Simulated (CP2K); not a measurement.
## Core excitations of carbonyl fluoride

Wanted: line positions and strengths at the C K and F K edges of carbonyl fluoride.

Method: linear-response TDDFT with core-valence separation, all-electron GAPW, in CP2K 2026.2.

Report form: the programs' logs are mostly left out.

### Step 1. Starting point

Bond lengths: O1–C2 1.220 Å, C2–F3 1.336 Å, C2–F4 1.336 Å. Angles: O1–C2–F3 119.9°, O1–C2–F4 119.9°, F3–C2–F4 120.2°.

### Step 2. Relaxing the start structure

The start structure is a rough guess, built from the bonding pattern.

run.inp

```
&GLOBAL
  PROJECT mol
  RUN_TYPE GEO_OPT
  PRINT_LEVEL LOW
  PREFERRED_DIAG_LIBRARY SCALAPACK
&END GLOBAL
&MOTION
  &GEO_OPT
    OPTIMIZER BFGS
    MAX_ITER 60
    MAX_FORCE 6.0E-4
    MAX_DR 6.0E-3
    RMS_DR 3.0E-3
  &END GEO_OPT
&END MOTION
&FORCE_EVAL
  &DFT
    BASIS_SET_FILE_NAME BASIS_MOLOPT_UZH
    POTENTIAL_FILE_NAME POTENTIAL_UZH
    CHARGE 0
    &MGRID
      CUTOFF 320
      REL_CUTOFF 40
    &END MGRID
    &SCF
      EPS_SCF 1.0E-6
      MAX_SCF 60
    &END SCF
    &XC
      &XC_FUNCTIONAL PBE
      &END XC_FUNCTIONAL
    &END XC
  &END DFT
  &SUBSYS
    &CELL
      ABC 10 10 10
      PERIODIC XYZ
    &END CELL
    &TOPOLOGY
      &CENTER_COORDINATES
      &END CENTER_COORDINATES
    &END TOPOLOGY
    &COORD
      O    -0.152500    1.225500   -0.178200
      C    -0.003400    0.027300   -0.004000
      F     1.108700   -0.574500   -0.434100
      F    -0.952800   -0.678300    0.616300
    &END COORD
    &KIND O
      BASIS_SET TZV2P-MOLOPT-PBE-GTH-q6
      POTENTIAL GTH-PBE-q6
    &END KIND
    &KIND C
      BASIS_SET TZV2P-MOLOPT-PBE-GTH-q4
      POTENTIAL GTH-PBE-q4
    &END KIND
    &KIND F
      BASIS_SET TZV2P-MOLOPT-PBE-GTH-q7
      POTENTIAL GTH-PBE-q7
    &END KIND
  &END SUBSYS
&END FORCE_EVAL
```

The run is started by

```bash
OMP_NUM_THREADS=2 cp2k.psmp -i run.inp -o run.out
```

Elapsed: 83 s, on 2 threads of Arm Neoverse V1, shared host; peak memory 0.59 GiB.

The optimisation converged. Bond lengths (Å): O1–C2 1.187, C2–F3 1.342, C2–F4 1.342.

### Step 3. C K edge, PBEh(45%), aug-cc-pVTZ

One atom of each bonding pattern is excited: C2 (bonded to 2 F and O).

run.inp

```
&GLOBAL
  PROJECT mol
  RUN_TYPE ENERGY
  PRINT_LEVEL LOW
  PREFERRED_DIAG_LIBRARY SCALAPACK
&END GLOBAL
&FORCE_EVAL
  &DFT
    BASIS_SET_FILE_NAME EMSL_BASIS_SETS
    POTENTIAL_FILE_NAME POTENTIAL
    AUTO_BASIS RI_XAS MEDIUM
    CHARGE 0
    &MGRID
      CUTOFF 300
      REL_CUTOFF 50
      NGRIDS 5
    &END MGRID
    &QS
      METHOD GAPW
    &END QS
    &POISSON
      PERIODIC NONE
      PSOLVER WAVELET
    &END POISSON
    &SCF
      SCF_GUESS ATOMIC
      EPS_SCF 1.0E-07
      MAX_SCF 60
    &END SCF
    &XC
      &XC_FUNCTIONAL
        &HYB_GGA_XC_PBEH
          _BETA 0.45
        &END HYB_GGA_XC_PBEH
      &END XC_FUNCTIONAL
      &HF
        FRACTION 0.45
        &MEMORY
          MAX_MEMORY 3000
        &END MEMORY
      &END HF
    &END XC
    &XAS_TDP
      &DONOR_STATES
        DEFINE_EXCITED BY_INDEX
        ATOM_LIST 2
        STATE_TYPES 1s
        N_SEARCH 4
        LOCALIZE
      &END DONOR_STATES
      TAMM_DANCOFF T
      N_EXCITED 30
      GRID C 150 200
      &KERNEL
        RI_REGION 3
        &XC_FUNCTIONAL
          &HYB_GGA_XC_PBEH
            _BETA 0.45
          &END HYB_GGA_XC_PBEH
        &END XC_FUNCTIONAL
        &EXACT_EXCHANGE
          FRACTION 0.45
        &END EXACT_EXCHANGE
      &END KERNEL
    &END XAS_TDP
    &LOCALIZE
    &END LOCALIZE
  &END DFT
  &SUBSYS
    &CELL
      ABC 10 10 10
      PERIODIC NONE
    &END CELL
    &TOPOLOGY
      &CENTER_COORDINATES
      &END CENTER_COORDINATES
    &END TOPOLOGY
    &COORD
      O    -0.190915    1.256660   -0.198002
      C    -0.014126    0.097342   -0.015525
      F     1.046076   -0.618361   -0.422345
      F    -0.841036   -0.735641    0.635873
    &END COORD
    &KIND O
      BASIS_SET aug-cc-pVTZ
      POTENTIAL ALL
    &END KIND
    &KIND C
      BASIS_SET aug-cc-pVTZ
      POTENTIAL ALL
    &END KIND
    &KIND F
      BASIS_SET aug-cc-pVTZ
      POTENTIAL ALL
    &END KIND
  &END SUBSYS
&END FORCE_EVAL
```

Wall time 46 s (2 threads); peak memory 1.8 GiB; 81 s of CPU time.

184 basis functions. The leading line of an atom is its first one with 35 % of the strongest within 2.5 eV of its lowest line over the strength cut. The first lines with a strength over 0.0015, states within 0.01 eV together:

```csv
atom,energy (eV),states,"strength, one atom"
C2 (bonded to 2 F and O),285.63,1,0.0901
,289.54,1,0.0154
,292.17,1,0.0966
,292.74,2,0.0139
,293.12,2,0.0089
,295.29,1,0.0061
,295.58,1,0.0072
```

On this uncorrected scale the thresholds (GW2X ionisation energy less its shift, from the run below) lie at C2 293.5 eV; lines above them are discretised continuum.

Broadened with Gaussians of full width 0.5 eV, alike atoms added (oscillator strength per eV; rows of zeros left out):

```csv
E (eV),sum
285.00,0.002
285.25,0.035
285.50,0.140
285.75,0.143
286.00,0.037
286.25,0.002
289.00,0.001
289.25,0.011
289.50,0.028
289.75,0.018
290.00,0.003
291.50,0.001
291.75,0.026
292.00,0.131
292.25,0.171
292.50,0.070
292.75,0.034
293.00,0.027
293.25,0.015
293.50,0.003
294.75,0.001
295.00,0.005
295.25,0.015
295.50,0.020
295.75,0.011
296.00,0.002
296.75,0.002
297.00,0.009
297.25,0.017
297.50,0.013
297.75,0.005
298.00,0.003
298.25,0.001
298.50,0.004
298.75,0.014
299.00,0.020
299.25,0.013
299.50,0.004
```

### Step 4. GW2X correction, C K edge

Changed: GW2X switched on. The orbitals of the earlier run with this functional and basis are copied in, so most of the SCF is skipped.

Edit run.inp of step 3 so:

```diff
@@ -25,3 +25,3 @@
     &SCF
-      SCF_GUESS ATOMIC
+      SCF_GUESS RESTART
       EPS_SCF 1.0E-07
@@ -64,2 +64,4 @@
       &END KERNEL
+      &GW2X
+      &END GW2X
     &END XAS_TDP
```

Run time: 23 s. Hardware: 2 threads; peak memory 2 GiB; 39 s of CPU time.

The closing ENERGY line (-311.720 Ha) differs from the SCF total energy (-312.830 Ha); it is printed after the GW2X step and isn't used here.

Against PBEh(45%) in aug-cc-pVTZ, the leading line moves by +6.41 eV, to 292.04 eV.

```csv
atom,GW2X shift (eV),core ionisation energy (eV),leading line (eV),term value (eV)
C2,6.41,299.88,292.04,7.84
```

### Step 5. F K edge, PBEh(45%), aug-cc-pVTZ

One atom of each bonding pattern is excited: F3 (bonded to C), counted 2 times.

Edit run.inp of step 4 so:

```diff
@@ -45,3 +45,3 @@
         DEFINE_EXCITED BY_INDEX
-        ATOM_LIST 2
+        ATOM_LIST 3
         STATE_TYPES 1s
@@ -52,3 +52,3 @@
       N_EXCITED 30
-      GRID C 150 200
+      GRID F 150 200
       &KERNEL
@@ -64,4 +64,2 @@
       &END KERNEL
-      &GW2X
-      &END GW2X
     &END XAS_TDP
```

It took 21 s on 2 threads; peak memory 1.8 GiB.

184 basis functions. The leading line of an atom is its first one with 35 % of the strongest within 2.5 eV of its lowest line over the strength cut. The first lines with a strength over 0.0015, states within 0.01 eV together:

```csv
atom,energy (eV),states,"strength, one atom"
"F3 (bonded to C), 2 alike",683.09,1,0.0137
,683.73,1,0.0296
,686.36,1,0.0154
,687.18,1,0.0040
,689.39,1,0.0030
,689.57,1,0.0044
,690.57,1,0.0104
```

On this uncorrected scale the thresholds (GW2X ionisation energy less its shift, from the run below) lie at F3 687.7 eV; lines above them are discretised continuum.

Broadened with Gaussians of full width 0.5 eV, alike atoms added (oscillator strength per eV; rows of zeros left out):

```csv
E (eV),sum
682.50,0.001
682.75,0.014
683.00,0.047
683.25,0.048
683.50,0.070
683.75,0.111
684.00,0.050
684.25,0.006
685.75,0.001
686.00,0.014
686.25,0.050
686.50,0.046
686.75,0.014
687.00,0.016
687.25,0.021
687.50,0.010
687.75,0.002
689.00,0.003
689.25,0.014
689.50,0.026
689.75,0.015
690.00,0.006
690.25,0.015
690.50,0.038
690.75,0.028
691.00,0.012
691.25,0.016
691.50,0.020
691.75,0.018
692.00,0.008
692.25,0.004
692.50,0.003
692.75,0.003
693.00,0.003
693.25,0.005
693.50,0.007
693.75,0.004
694.00,0.002
694.25,0.002
694.50,0.004
694.75,0.002
696.00,0.002
696.25,0.015
696.50,0.034
696.75,0.019
697.00,0.004
```

### Step 6. GW2X correction, F K edge

Changed: GW2X switched on. The orbitals of the earlier run with this functional and basis are copied in, so most of the SCF is skipped.

Edit run.inp of step 5 so:

```diff
@@ -64,2 +64,4 @@
       &END KERNEL
+      &GW2X
+      &END GW2X
     &END XAS_TDP
```

The job ended after 23 s (2 threads; peak memory 2 GiB; 38 s of CPU time).

The closing ENERGY line (-311.720 Ha) differs from the SCF total energy (-312.830 Ha); it is printed after the GW2X step and isn't used here.

Against PBEh(45%) in aug-cc-pVTZ, the leading line moves by +4.45 eV, to 687.54 eV.

```csv
atom,GW2X shift (eV),core ionisation energy (eV),leading line (eV),term value (eV)
F3,4.45,692.17,687.54,4.63
```

### Step 7. Another functional, C K edge

Changed: functional from PBEh(45%) to BHandHLYP.

Edit run.inp of step 3 so:

```diff
@@ -31,8 +31,7 @@
       &XC_FUNCTIONAL
-        &HYB_GGA_XC_PBEH
-          _BETA 0.45
-        &END HYB_GGA_XC_PBEH
+        &HYB_GGA_XC_BHANDHLYP
+        &END HYB_GGA_XC_BHANDHLYP
       &END XC_FUNCTIONAL
       &HF
-        FRACTION 0.45
+        FRACTION 0.5
         &MEMORY
@@ -56,8 +55,7 @@
         &XC_FUNCTIONAL
-          &HYB_GGA_XC_PBEH
-            _BETA 0.45
-          &END HYB_GGA_XC_PBEH
+          &HYB_GGA_XC_BHANDHLYP
+          &END HYB_GGA_XC_BHANDHLYP
         &END XC_FUNCTIONAL
         &EXACT_EXCHANGE
-          FRACTION 0.45
+          FRACTION 0.5
         &END EXACT_EXCHANGE
```

Run time: 45 s. Hardware: 2 threads; peak memory 1.8 GiB; 80 s of CPU time.

Against PBEh(45%) in aug-cc-pVTZ, the leading line moves by +1.93 eV, to 287.56 eV; the strength of C2's goes from 0.0901 to 0.0945. The next line of C2 over the strength cut lies 4.05 eV higher, against 3.91.

### Step 8. Another functional, F K edge

Changed: functional from PBEh(45%) to PBE0.

Edit run.inp of step 5 so:

```diff
@@ -25,3 +25,3 @@
     &SCF
-      SCF_GUESS RESTART
+      SCF_GUESS ATOMIC
       EPS_SCF 1.0E-07
@@ -32,3 +32,2 @@
         &HYB_GGA_XC_PBEH
-          _BETA 0.45
         &END HYB_GGA_XC_PBEH
@@ -36,3 +35,3 @@
       &HF
-        FRACTION 0.45
+        FRACTION 0.25
         &MEMORY
@@ -57,3 +56,2 @@
           &HYB_GGA_XC_PBEH
-            _BETA 0.45
           &END HYB_GGA_XC_PBEH
@@ -61,3 +59,3 @@
         &EXACT_EXCHANGE
-          FRACTION 0.45
+          FRACTION 0.25
         &END EXACT_EXCHANGE
```

Wall time 41 s (2 threads); peak memory 1.8 GiB.

Against PBEh(45%) in aug-cc-pVTZ, the leading line moves by -10.07 eV, to 673.02 eV; the strength of F3's goes from 0.0137 to 0.0110. The next line of F3 over the strength cut lies 1.27 eV higher, against 0.64.

### Step 9. Another basis, C K edge

Changed: basis from aug-cc-pVTZ to pc-2.

Edit run.inp of step 3 so:

```diff
@@ -84,3 +84,3 @@
     &KIND O
-      BASIS_SET aug-cc-pVTZ
+      BASIS_SET pc-2
       POTENTIAL ALL
@@ -88,3 +88,3 @@
     &KIND C
-      BASIS_SET aug-cc-pVTZ
+      BASIS_SET pc-2
       POTENTIAL ALL
@@ -92,3 +92,3 @@
     &KIND F
-      BASIS_SET aug-cc-pVTZ
+      BASIS_SET pc-2
       POTENTIAL ALL
```

Elapsed: 24 s, on 2 threads; peak memory 1.1 GiB.

Against PBEh(45%) in aug-cc-pVTZ, the leading line moves by +0.06 eV, to 285.69 eV. The next line of C2 over the strength cut lies 4.18 eV higher, against 3.91.

```csv
atom,energy (eV),states,"strength, one atom"
C2 (bonded to 2 F and O),285.69,1,0.0918
,289.87,1,0.0190
,292.37,1,0.1102
,294.62,1,0.0079
```

### Step 10. Another basis, F K edge

Changed: basis from aug-cc-pVTZ to aug-pc-1.

Edit run.inp of step 5 so:

```diff
@@ -25,3 +25,3 @@
     &SCF
-      SCF_GUESS RESTART
+      SCF_GUESS ATOMIC
       EPS_SCF 1.0E-07
@@ -84,3 +84,3 @@
     &KIND O
-      BASIS_SET aug-cc-pVTZ
+      BASIS_SET aug-pc-1
       POTENTIAL ALL
@@ -88,3 +88,3 @@
     &KIND C
-      BASIS_SET aug-cc-pVTZ
+      BASIS_SET aug-pc-1
       POTENTIAL ALL
@@ -92,3 +92,3 @@
     &KIND F
-      BASIS_SET aug-cc-pVTZ
+      BASIS_SET aug-pc-1
       POTENTIAL ALL
```

Elapsed: 20 s, on 2 threads; peak memory 0.97 GiB; 34 s of CPU time.

Against PBEh(45%) in aug-cc-pVTZ, the leading line moves by -0.35 eV, to 682.74 eV. The next line of F3 over the strength cut lies 0.56 eV higher, against 0.64.

```csv
atom,energy (eV),states,"strength, one atom"
"F3 (bonded to C), 2 alike",682.74,1,0.0137
,683.30,1,0.0308
,686.05,1,0.0151
,686.80,1,0.0038
```

### Step 11. Another basis, C K edge

Changed: basis from aug-cc-pVTZ to 6-311G**.

Edit run.inp of step 3 so:

```diff
@@ -84,3 +84,3 @@
     &KIND O
-      BASIS_SET aug-cc-pVTZ
+      BASIS_SET 6-311G**
       POTENTIAL ALL
@@ -88,3 +88,3 @@
     &KIND C
-      BASIS_SET aug-cc-pVTZ
+      BASIS_SET 6-311G**
       POTENTIAL ALL
@@ -92,3 +92,3 @@
     &KIND F
-      BASIS_SET aug-cc-pVTZ
+      BASIS_SET 6-311G**
       POTENTIAL ALL
```

Run time: 14 s. Hardware: 2 threads; peak memory 0.87 GiB; 22 s of CPU time.

Against PBEh(45%) in aug-cc-pVTZ, the leading line moves by +0.01 eV, to 285.64 eV. The next line of C2 over the strength cut lies 4.32 eV higher, against 3.91.

```csv
atom,energy (eV),states,"strength, one atom"
C2 (bonded to 2 F and O),285.64,1,0.0891
,289.96,1,0.0208
,292.45,1,0.1120
,297.02,1,0.0382
```

### Step 12. The C K edge level by level

```csv
level,exact exchange (%),C2 (eV)
PBEh(45%),45,285.63
BHandHLYP,50,287.56
PBEh(45%) + GW2X,45,292.04
```

Leading lines.

### Step 13. The F K edge level by level

```csv
level,exact exchange (%),F3 (eV)
PBE0,25,673.02
PBEh(45%),45,683.09
PBEh(45%) + GW2X,45,687.54
```

Leading lines.

### Step 14. What came out

* C 1s ionisation energy, PBEh(45%) + GW2X: C2 299.88 eV
* F 1s ionisation energy, PBEh(45%) + GW2X: F3 692.17 eV
* C K edge, leading lines, PBEh(45%) + GW2X: C2 292.04 eV
* F K edge, leading lines, PBEh(45%) + GW2X: F3 687.54 eV

**Reading.** At the C K edge the leading line of C2 moves from 285.6 eV (PBEh(45%)) to 287.6 eV (BHandHLYP); with GW2X it lies at 292.0 eV (PBEh(45%)). At the F K edge the leading line of F3 moves from 673.0 eV (PBE0) to 683.1 eV (PBEh(45%)); with GW2X it lies at 687.5 eV (PBEh(45%)). Lines are vertical, at one geometry, with no vibrational structure. GW2X ionisation energies and lines can be off by 1 to 2 eV either way, and a good line position may hide errors that cancel. These values hold no scalar relativity, about 0.1 eV for C 1s. Rydberg lines, and the discretised continuum above threshold, depend on the basis and the box.

[Logs are printed without paths, hosts, clocks, repeated set-up lines and the standing remarks that a program may print on its own settings, such as how far it seeks lower states.]

[Hosts, paths, dates, database ids (printed as entryN), source tags and the programs' standing remarks are cut or masked in the printed files.]
